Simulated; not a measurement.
# blue phosphorene bilayer, AB: dipole of the cell against applied field, fitted and tested on a withheld row

System: blue phosphorene bilayer, AB, 4 P in the cell. Cell as run: a = 3.257, b = 3.257, c = 23.825 Å, angles 90.0, 90.0, 120.0°, 4 atoms. From the study “Blue phosphorene bilayer (AB) in a perpendicular field”.

Method: plane-wave DFT, PBE-D3(BJ), built-in PAW; response to a field along the normal, atoms held. The program's warnings: xc potential rough in thin density. Semilocal functionals give gaps that are too small, and excitons are not included.

Results; the value marked ? is withheld:

```tsv
applied field (V/Å)	dipole of the cell (e·Å)
-0.4	-0.1546
-0.3	-0.1158
-0.2	-0.0772
-0.1	-0.0386
-0.05	-0.0193
0	0.0000
0.05	0.0193
0.1	0.0386
0.2	0.0772
0.3	0.1158
0.4	?
```

Q: Fit the rows given and predict the dipole of the cell at applied field = 0.4 V/Å.

**Law.** In a weak field the induced dipole is proportional to the field, so the points should lie on a straight line whose intercept is the permanent dipole. In symbols, p = c0 + c1 F, with dipole of the cell in e·Å.

**Fit.** Least squares on 10 rows: the means are -0.04 for F and -0.01546 for the value; the sums about the means are Sxx = 0.429 and Sxy = 0.165666. So c1 = Sxy/Sxx = 0.386168 and c0 = -0.01546 − c1 × (-0.04) = -1.3287e-5.

```tsv
applied field (V/Å)	computed	fit	computed − fit
-0.4	-0.1546	-0.15448	-0.00012
-0.3	-0.1158	-0.11586	0.00006
-0.2	-0.0772	-0.07725	0.00005
-0.1	-0.0386	-0.03863	0.00003
-0.05	-0.0193	-0.01932	0.00002
0	0.0000	-0.00001	0.00001
0.05	0.0193	0.01930	0.00000
0.1	0.0386	0.03860	0.00000
0.2	0.0772	0.07722	-0.00002
0.3	0.1158	0.11584	-0.00004
```

The slope, 0.386 e Å²/V, is the response of the cell; times 14.40 eV Å it is a polarisability volume α of 5.56 Å³. Over the cell's area of 9.189 Å², 4πα/A = 7.6 Å, which in a slab model is d (1 − 1/ε).

**Prediction.** At applied field = 0.4 V/Å the law predicts 0.15445 e·Å. The computed value is 0.1546 e·Å, 0.00015 above the prediction (0.1 % of it). The row lies beyond the fitted rows, so this is an extrapolation. The miss is 3 times the rms residual of the fit, 0.00005.

Wall times in the study that this comes from, which may hold more runs than are used here (PBE-D3(BJ), P, 4 atoms, k-mesh 18×18×1, cutoff 420 eV), all on 2 threads of Intel Xeon at 2.50GHz (Skylake/Cascade Lake), shared host:

| run | runs | wall time |
| --- | --- | --- |
| SCF, bands and DOS | 1 | 21 s |
| SCF and bands | 10 | 19 to 23 s each |

[Logs are printed without paths, hosts, clocks, repeated set-up lines and the standing remarks that a program may print on its own settings, such as how far it seeks lower states.]

[Hosts, paths, dates, database ids (printed as entryN), source tags and the programs' standing remarks are cut or masked in the printed files.]

[Maps of the electrostatic potential energy from the program leave out the sawtooth potential of an applied field or a dipole correction, so their vacuum need not be flat; planar profiles and work functions include it.]
